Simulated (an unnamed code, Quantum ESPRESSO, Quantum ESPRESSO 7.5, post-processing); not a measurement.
## Gate doping of 1T-ZrSeTe, 1 layer

How rigid are the bands of 1T-ZrSeTe, 1 layer under field-effect doping?

Main program and level: Quantum ESPRESSO 7.5; plane-wave DFT, PBE, GBRV ultrasoft pseudopotentials (geometry by the unnamed code with PAW datasets; geometry under PBE).

This is a report of a sequence of runs, with most program output left out.

**1. Starting point**

The cell holds 3 atoms: 1 Te, 1 Zr and 1 Se. Cell: a = 3.885 Å, b = 3.885 Å, c = 25.622 Å, α = 90.0°, β = 90.0°, γ = 120.0°. It derives from ZrSeTe. Vacuum lies along c.

This sheet is a model structure: its symmetry is held, and its stability is not tested here.

**2. Geometry from the unnamed code**

The geometry comes first, from a plane-wave PAW code, so that the later runs on this slab share one structure.

Input file input.yaml:

```yaml
crystal:
  lattice:
    - [3.885, 0.0, 0.0]
    - [-1.9425, 3.3645086937, 0.0]
    - [0.0, 0.0, 25.621984967]
  atoms:
    - { symbol: Te, position: [0.6666666667, 0.3333333333, 0.4293188063] }
    - { symbol: Zr, position: [0.0, 0.0, 0.5055957578] }
    - { symbol: Se, position: [0.3333333333, 0.6666666667, 0.5706811937] }
kpoints:
  mp_grid: { grid: [12, 12, 1] }
hamiltonian:
  xc: pbe
scf:
  occupations: { method: fermi_dirac, width: 0.05 }
  convergence: { dr2_threshold: 1.0e-08 }
efield:
  axis: 3
  dipole_correction: true
  ramp_position: 0.97
  ramp_width: 0.04
relax:
  f_tol: 0.01
  cell: { fix: [c, alpha, beta] }
output:
  write_potential: true
  write_density: true
  volumetric_format: npy
```

Launch:

```sh
$ dft run input.yaml --threads 4 --pin off --max-ram 8192MiB --backend cpu --events-out ev --progress --plain --runs-dir out
```

Elapsed: 16 s, on 4 threads of Arm Neoverse V2, shared host; peak memory 0.71 GiB.

The steps of the relaxation:

```
step  energy less that of the first step (eV)  largest force component (eV/Å)  pressure (GPa)  volume (Å³)
   1                                   0.0000                          1.3307           -1.12       334.91
   2                                  -0.1250                          0.5875            0.52       332.90
   3                                  -0.1490                          0.0459           -0.04       335.58
   4                                  -0.1492                          0.0015            0.00       335.56
  5*                                  -0.1492                          0.0016            0.00       335.56
```

Relaxation steps marked * repeat the geometry before them on a plane-wave basis chosen anew for their cell, so energy and pressure can jump there.

```
cell as run  before  after  change
      a (Å)   3.885  3.889  +0.1 %
      b (Å)   3.885  3.889  +0.1 %
```

The atoms that moved most (Å, along periodic axes as changes of fractional coordinates times the final cell, across vacuum about the mean position):

```
atom     dx     dy      dz  length
 Se3  0.000  0.000  -0.147   0.147
 Te1  0.000  0.000   0.107   0.107
 Zr2  0.000  0.000   0.040   0.040
```

Final coordinates:

```xyz
3
Lattice="3.8888 0.0000 0.0000 -1.9444 3.3678 0.0000 0.0000 0.0000 25.6220" Properties=species:S:1:pos:R:3
Te    1.9444    1.1226   11.1075
Zr    0.0000    0.0000   12.9942
Se    0.0000    2.2452   14.4746
```

Numbers from this step:

```
free energy                     : -16636.2403 eV
energy at zero smearing         : -16636.2379 eV
smearing term TS                : 0.004831 eV
Fermi energy                    : -1.282 eV
symmetry operations             : 6
work function of the upper face : 4.920 eV
work function of the lower face : 4.904 eV
dipole along the normal         : -0.001158 e·Å
```

**3. Ground state: neutral sheet, no gate**

The neutral sheet is the reference for densities and bands.

Level of this step: plane-wave DFT, PBE, GBRV ultrasoft pseudopotentials (Quantum ESPRESSO 7.5).

Input file g0.in:

```
&control
  prefix = 'g0'
  outdir = './out'
  pseudo_dir = './pseudo'
  calculation = 'scf'
  tprnfor = .true.
  tefield = .true.
  dipfield = .true.
/
&system
  ibrav = 0
  nat = 3
  ntyp = 3
  ecutwfc = 40
  ecutrho = 200
  occupations = 'smearing'
  smearing = 'fd'
  degauss = 0.004
  edir = 3
  emaxpos = 0.214368
  eopreg = 0.01
  eamp = 0.0
  nbnd = 18
/
&electrons
  conv_thr = 1e-07
  mixing_beta = 0.4
  electron_maxstep = 120
  mixing_mode = 'local-TF'
/
ATOMIC_SPECIES
  Te  127.6000  te_pbe_v1.uspp.F.UPF
  Zr  91.2240  zr_pbe_v1.uspp.F.UPF
  Se  78.9710  se_pbe_v1.uspp.F.UPF
CELL_PARAMETERS angstrom
  3.88877605562640 0.00000000000000 0.00000000000000
  -1.94438802781320 3.36777885380111 0.00000000000000
  0.00000000000000 0.00000000000000 25.62198496700000
ATOMIC_POSITIONS crystal
  Te  0.666666666667 0.333333333333 0.433514181138
  Zr  0.000000000000 -0.000000000000 0.507152289403
  Se  0.333333333333 0.666666666667 0.564929287259
K_POINTS automatic
  12 12 1 0 0 0
```

Launch:

```sh
$ OMP_NUM_THREADS=1 mpirun -n 4 pw.x -nk 4 -in g0.in > g0.out
```

Read from the output:

- free energy: -2306.1962 eV
- energy at zero smearing: -2306.1934 eV
- Fermi energy: -1.721 eV
- dipole along the normal: -0.003206 e·Å
- valence top, on the run's zero: -1.507 eV
- conduction bottom, on the run's zero: -1.680 eV

By band count these two levels touch or overlap: there is no gap, and they are no band edges.

The run needed 17 iterations to bring the estimated error under 1e-07 Ry.

**4. Valence density**

The density shows how far the electrons spill into the vacuum.

Input file g0.rho.in:

```
&inputpp
  prefix = 'g0'
  outdir = './out'
  filplot = 'g0.rho.dat'
  plot_num = 0
/
```

Launch:

```sh
$ OMP_NUM_THREADS=1 mpirun -n 4 pp.x -in g0.rho.in > g0.rho.out
```

Numbers from this step:

- electrons by integration: 24.00 e

Mean over planes. Valence density, planar mean against z:

z (Å), valence density, planar mean (e/Å³) and a bar:
```
        7      0.000 
        8      0.000 
        9      0.006 
       10      0.092 #####
       11      0.217 ###########
       12      0.257 #############
       13      0.609 ##############################
       14      0.327 ################
       15      0.226 ###########
       16      0.021 #
       17      0.001 
       18      0.000
```

Valence density in the ca plane at fractional y = 0.333, with atoms of Te within 0.2 Å of it. It is the smooth field of the valence electrons, not physical close to the nuclei.

Values in e/Å³, 6 rows by 16 columns, each cell a mean:
```
0.00 0.00 0.00 0.00 0.00 0.04 0.31 0.44 0.26 0.11 0.11 0.04 0.01 0.00 0.00 0.00
0.00 0.00 0.00 0.00 0.00 0.08 0.38 0.26 0.33 0.07 0.04 0.02 0.00 0.00 0.00 0.00
0.00 0.00 0.00 0.00 0.00 0.07 0.39 0.32 0.32 0.08 0.05 0.02 0.00 0.00 0.00 0.00
0.00 0.00 0.00 0.00 0.00 0.03 0.22 0.38 0.22 0.15 0.17 0.07 0.01 0.00 0.00 0.00
0.00 0.00 0.00 0.00 0.00 0.01 0.06 0.13 0.16 0.31 0.37 0.14 0.01 0.00 0.00 0.00
0.00 0.00 0.00 0.00 0.00 0.01 0.08 0.18 0.17 0.26 0.32 0.12 0.01 0.00 0.00 0.00
```
Columns run along c (16.0 Å, from fractional 0.16 to 0.78 of the cell), rows up along a (3.9 Å). Atoms in or near the plane, at fractional coordinates: Te at (0.43, 0.67).

**5. Electrostatic potential**

The neutral sheet's potential is written as the reference.

Input file g0.pot.in:

```
&inputpp
  prefix = 'g0'
  outdir = './out'
  filplot = 'g0.pot.dat'
  plot_num = 11
/
```

Launch:

```sh
$ OMP_NUM_THREADS=1 mpirun -n 4 pp.x -in g0.pot.in > g0.pot.out
```

**6. Band structure: neutral sheet, no gate**

The density is frozen and the levels are solved along a path.

g0.bands.in, as its differences from the input of step 3:

```diff
@@ -1,7 +1,6 @@
 &control
-  prefix = 'g0'
+  prefix = 'g0.bands'
   outdir = './out'
   pseudo_dir = './pseudo'
-  calculation = 'scf'
-  tprnfor = .true.
+  calculation = 'bands'
   tefield = .true.
@@ -42,3 +41,7 @@
   Se  0.333333333333 0.666666666667 0.564929287259
-K_POINTS automatic
-  12 12 1 0 0 0
+K_POINTS crystal_b
+4
+  0.0000000000 0.0000000000 0.0000000000 14
+  0.5000000000 0.0000000000 0.0000000000 14
+  0.3333333333 0.3333333333 0.0000000000 14
+  0.0000000000 0.0000000000 0.0000000000 1
```

Launch:

```sh
$ cp -r out/g0.save out/g0.bands.save
$ cp out/g0.xml out/g0.bands.xml
$ OMP_NUM_THREADS=1 mpirun -n 4 pw.x -nk 4 -in g0.bands.in > g0.bands.out
```

Read from the output:

```
valence top, on the run's zero       : -1.509 eV
conduction bottom, on the run's zero : -1.681 eV
```

Band numbers count within the set of bands kept for display. Electronic bands along the path, in eV, zero at the Fermi level; # counts the bands kept:

```
  point     #3     #4     #5     #6    #7    #8    #9   #10
      Γ  -2.80  -1.61   0.21   0.21  0.65  0.65  1.16  3.74
halfway  -2.70  -2.60  -1.22  -0.86  0.39  1.76  1.83  3.10
      M  -2.85  -2.79  -1.85  -1.03  0.04  2.03  2.33  3.98
halfway  -2.96  -2.69  -2.14  -1.89  0.78  1.98  2.10  3.31
      K  -3.56  -2.50  -2.45  -2.21  1.40  1.68  1.84  3.35
halfway  -3.01  -2.53  -1.63  -1.18  0.83  1.39  2.17  3.06
      Γ  -2.80  -1.61   0.21   0.21  0.65  0.65  1.16  3.74
```

By band count these two levels touch or overlap: there is no gap, and they are no band edges.

**7. SCF with pw.x: charge -0.0523 e against a gate**

gate = .true. adds a charged plate at zgate that balances tot_charge; a barrier (block_1 to block_2, block_height) keeps the electrons off it, and dipfield leaves the far side free of field. Negative tot_charge adds electrons. The total energies that the log prints beside a gate are not used here.

g1.in, as its differences from the input of step 3:

```diff
@@ -1,3 +1,3 @@
 &control
-  prefix = 'g0'
+  prefix = 'g1'
   outdir = './out'
@@ -8,2 +8,3 @@
   dipfield = .true.
+  gate = .true.
 /
@@ -22,2 +23,8 @@
   eamp = 0.0
+  zgate = 0.226368
+  block = .true.
+  block_1 = 0.14831
+  block_2 = 0.304426
+  block_height = 2.0
+  tot_charge = -0.0523
   nbnd = 18
@@ -29,2 +36,3 @@
   mixing_mode = 'local-TF'
+  startingpot = 'file'
 /
```

Launch:

```sh
$ cp -r out/g0.save out/g1.save
$ OMP_NUM_THREADS=1 mpirun -n 4 pw.x -nk 4 -in g1.in > g1.out
```

This step gave:

| Quantity | Value |
| --- | --- |
| Fermi energy | -1.384 eV |

The run needed 15 iterations to bring the estimated error under 1e-07 Ry.

**8. Valence density**

Input file g1.rho.in:

```
&inputpp
  prefix = 'g1'
  outdir = './out'
  filplot = 'g1.rho.dat'
  plot_num = 0
/
```

Launch:

```sh
$ OMP_NUM_THREADS=1 mpirun -n 4 pp.x -in g1.rho.in > g1.rho.out
```

Read from the output:

```
electrons by integration : 24.05 e
```

The density integrates to 24.052 electrons, as the 24.05 of the input ask.

**9. Potential by pp.x**

The potential should show the barrier, the kink at the plate, the step of the dipole correction and a flat far side.

Input file g1.pot.in:

```
&inputpp
  prefix = 'g1'
  outdir = './out'
  filplot = 'g1.pot.dat'
  plot_num = 11
/
```

Launch:

```sh
$ OMP_NUM_THREADS=1 mpirun -n 4 pp.x -in g1.pot.in > g1.pot.out
```

Electrostatic potential energy of an electron, with the sawtooth; zero at the Fermi level. The potential energy, planar mean by z:

```
z (Å)  potential energy, planar mean (eV)
    0                                4.87
    1                                4.87
    2                                4.87
    3                                4.87
    4                                25.5
    5                                32.1
    6                                29.1
    7                                29.9
    8                                3.38
    9                                3.96
   10                                2.22
   11                                18.2
   12                               -2.11
   13                               -18.4
   14                               -7.86
   15                               -3.21
   16                                4.46
   17                                4.85
   18                                4.87
   19                                4.87
   20                                4.87
   21                                4.87
   22                                4.87
   23                                4.87
   24                                4.87
   25                                4.87
```

**10. Induced charge**

Planar mean against z:

z (Å), planar mean (e/Å³) and a bar from the least value:
```
      5.0    0.00000 #####
      5.5    0.00000 #####
      6.0    0.00000 #####
      6.5   -0.00001 #####
      7.0   -0.00002 #####
      7.5   -0.00006 #####
      8.0    0.00000 #####
      8.5    0.00028 ########
      9.0    0.00092 ##############
      9.5    0.00200 ########################
     10.0    0.00262 ##############################
     10.5    0.00126 #################
     11.0    0.00061 ###########
     11.5    0.00046 ##########
     12.0    0.00014 ######
     12.5   -0.00054 
     13.0   -0.00003 #####
     13.5    0.00006 ######
     14.0    0.00031 ########
     14.5    0.00006 ######
     15.0   -0.00001 #####
     15.5   -0.00002 #####
     16.0   -0.00002 #####
     16.5   -0.00001 #####
     17.0    0.00000 #####
     17.5    0.00000 #####
     18.0    0.00000 #####
     18.5    0.00000 #####
```

The running integral, electrons below z by z:

```
z (Å)  running integral, electrons below z (e/Å²)
    5                                     -4.2e-8
    6                                     -6.1e-7
    7                                     -9.1e-6
    8                                     -5.0e-5
    9                                      3.4e-4
   10                                     0.00237
   11                                     0.00369
   12                                     0.00411
   13                                     0.00381
   14                                     0.00394
   15                                     0.00402
   16                                     0.00400
   17                                     0.00400
   18                                     0.00399
   19                                     0.00399
   20                                     0.00399
   21                                     0.00399
   22                                     0.00399
   23                                     0.00399
   24                                     0.00399
   25                                     0.00399
```

**11. Ground state: charge 0.0523 e against a gate**

g2.in, as its differences from the input of step 7:

```diff
@@ -1,3 +1,3 @@
 &control
-  prefix = 'g1'
+  prefix = 'g2'
   outdir = './out'
@@ -28,3 +28,3 @@
   block_height = 2.0
-  tot_charge = -0.0523
+  tot_charge = 0.0523
   nbnd = 18
```

Launch:

```sh
$ cp -r out/g1.save out/g2.save
$ OMP_NUM_THREADS=1 mpirun -n 4 pw.x -nk 4 -in g2.in > g2.out
```

This step gave:

```
Fermi energy : -2.083 eV
```

**12. Density by pp.x**

Input file g2.rho.in:

```
&inputpp
  prefix = 'g2'
  outdir = './out'
  filplot = 'g2.rho.dat'
  plot_num = 0
/
```

Launch:

```sh
$ OMP_NUM_THREADS=1 mpirun -n 4 pp.x -in g2.rho.in > g2.rho.out
```

This step gave:

```
electrons by integration : 23.95 e
```

**13. Potential by pp.x**

The vacuum level is read from the electrostatic potential (plot_num = 11), averaged over planes.

Input file g2.pot.in:

```
&inputpp
  prefix = 'g2'
  outdir = './out'
  filplot = 'g2.pot.dat'
  plot_num = 11
/
```

Launch:

```sh
$ OMP_NUM_THREADS=1 mpirun -n 4 pp.x -in g2.pot.in > g2.pot.out
```

**14. Bands along a path: charge 0.0523 e against a gate**

g2.bands.in, as its differences from the input of step 6:

```diff
@@ -1,3 +1,3 @@
 &control
-  prefix = 'g0.bands'
+  prefix = 'g2.bands'
   outdir = './out'
@@ -7,2 +7,3 @@
   dipfield = .true.
+  gate = .true.
 /
@@ -21,2 +22,8 @@
   eamp = 0.0
+  zgate = 0.226368
+  block = .true.
+  block_1 = 0.14831
+  block_2 = 0.304426
+  block_height = 2.0
+  tot_charge = 0.0523
   nbnd = 18
```

Launch:

```sh
$ cp -r out/g2.save out/g2.bands.save
$ cp out/g2.xml out/g2.bands.xml
$ OMP_NUM_THREADS=1 mpirun -n 4 pw.x -nk 4 -in g2.bands.in > g2.bands.out
```

Read from the output:

```
valence top, on the run's zero       : -1.743 eV
conduction bottom, on the run's zero : -1.930 eV
```

Band numbers count within the set of bands kept for display. The electronic bands at the labelled points (eV, zero at the Fermi level; # counts the bands kept):

```
  point     #3     #4     #5     #6    #7    #8    #9   #10
      Γ  -2.69  -1.40   0.34   0.34  0.76  0.76  1.28  4.03
halfway  -2.60  -2.45  -1.04  -0.73  0.50  1.87  1.98  3.25
      M  -2.73  -2.69  -1.67  -0.89  0.15  2.14  2.44  4.11
halfway  -2.86  -2.55  -2.01  -1.71  0.90  2.09  2.21  3.44
      K  -3.43  -2.39  -2.32  -2.02  1.51  1.81  1.98  3.49
halfway  -2.88  -2.41  -1.49  -1.02  0.95  1.51  2.30  3.18
      Γ  -2.69  -1.40   0.34   0.34  0.76  0.76  1.28  4.03
```

By band count these two levels touch or overlap: there is no gap, and they are no band edges.

**15. Induced charge**

The planar mean by z:

```
z (Å)  planar mean (e/Å³)
    5             -9.6e-8
    6             -1.4e-6
    7             -2.2e-5
    8             -1.8e-4
    9             -9.2e-4
   10            -0.00235
   11             -6.5e-4
   12             -1.8e-4
   13              2.3e-4
   14             -2.5e-4
   15             -6.2e-6
   16              2.7e-5
   17              4.5e-6
   18              5.9e-7
   19              6.4e-8
```

Table of running integral, electrons below z by z:

```
z (Å)  running integral, electrons below z (e/Å²)
  5.5                                     -1.6e-7
  6.0                                     -6.1e-7
  6.5                                     -2.4e-6
  7.0                                     -9.4e-6
  7.5                                     -3.5e-5
  8.0                                     -1.0e-4
  8.5                                     -2.6e-4
  9.0                                     -6.0e-4
  9.5                                    -0.00134
 10.0                                    -0.00247
 10.5                                    -0.00330
 11.0                                    -0.00366
 11.5                                    -0.00394
 12.0                                    -0.00415
 12.5                                    -0.00402
 13.0                                    -0.00383
 13.5                                    -0.00380
 14.0                                    -0.00392
 14.5                                    -0.00401
 15.0                                    -0.00404
 15.5                                    -0.00402
 16.0                                    -0.00401
 16.5                                    -0.00400
 17.0                                    -0.00400
 17.5                                    -0.00399
 18.0                                    -0.00399
 18.5                                    -0.00399
 19.0                                    -0.00399
 19.5                                    -0.00399
 20.0                                    -0.00399
 20.5                                    -0.00399
 21.0                                    -0.00399
 21.5                                    -0.00399
 22.0                                    -0.00399
 22.5                                    -0.00399
 23.0                                    -0.00399
 23.5                                    -0.00399
 24.0                                    -0.00399
 24.5                                    -0.00399
 25.0                                    -0.00399
 25.5                                    -0.00399
```

**16. SCF with pw.x: charge -0.1307 e against a gate**

g3.in, as its differences from the input of step 11:

```diff
@@ -1,3 +1,3 @@
 &control
-  prefix = 'g2'
+  prefix = 'g3'
   outdir = './out'
@@ -28,3 +28,3 @@
   block_height = 2.0
-  tot_charge = 0.0523
+  tot_charge = -0.1307
   nbnd = 18
```

Launch:

```sh
$ cp -r out/g2.save out/g3.save
$ OMP_NUM_THREADS=1 mpirun -n 4 pw.x -nk 4 -in g3.in > g3.out
```

Numbers from this step:

| Item | Value |
| --- | --- |
| Fermi energy | -0.9443 eV |

**17. Valence density**

Input file g3.rho.in:

```
&inputpp
  prefix = 'g3'
  outdir = './out'
  filplot = 'g3.rho.dat'
  plot_num = 0
/
```

Launch:

```sh
$ OMP_NUM_THREADS=1 mpirun -n 4 pp.x -in g3.rho.in > g3.rho.out
```

Read from the output:

```
electrons by integration : 24.13 e
```

[end of part 1 of 2]

[Logs are printed without paths, hosts, clocks, repeated set-up lines and the standing remarks that a program may print on its own settings, such as how far it seeks lower states.]

[Hosts, paths, dates, database ids (printed as entryN), source tags and the programs' standing remarks are cut or masked in the printed files.]

[Maps of the electrostatic potential energy from the unnamed code leave out the sawtooth potential of an applied field or a dipole correction, so their vacuum need not be flat; planar profiles and work functions include it.]
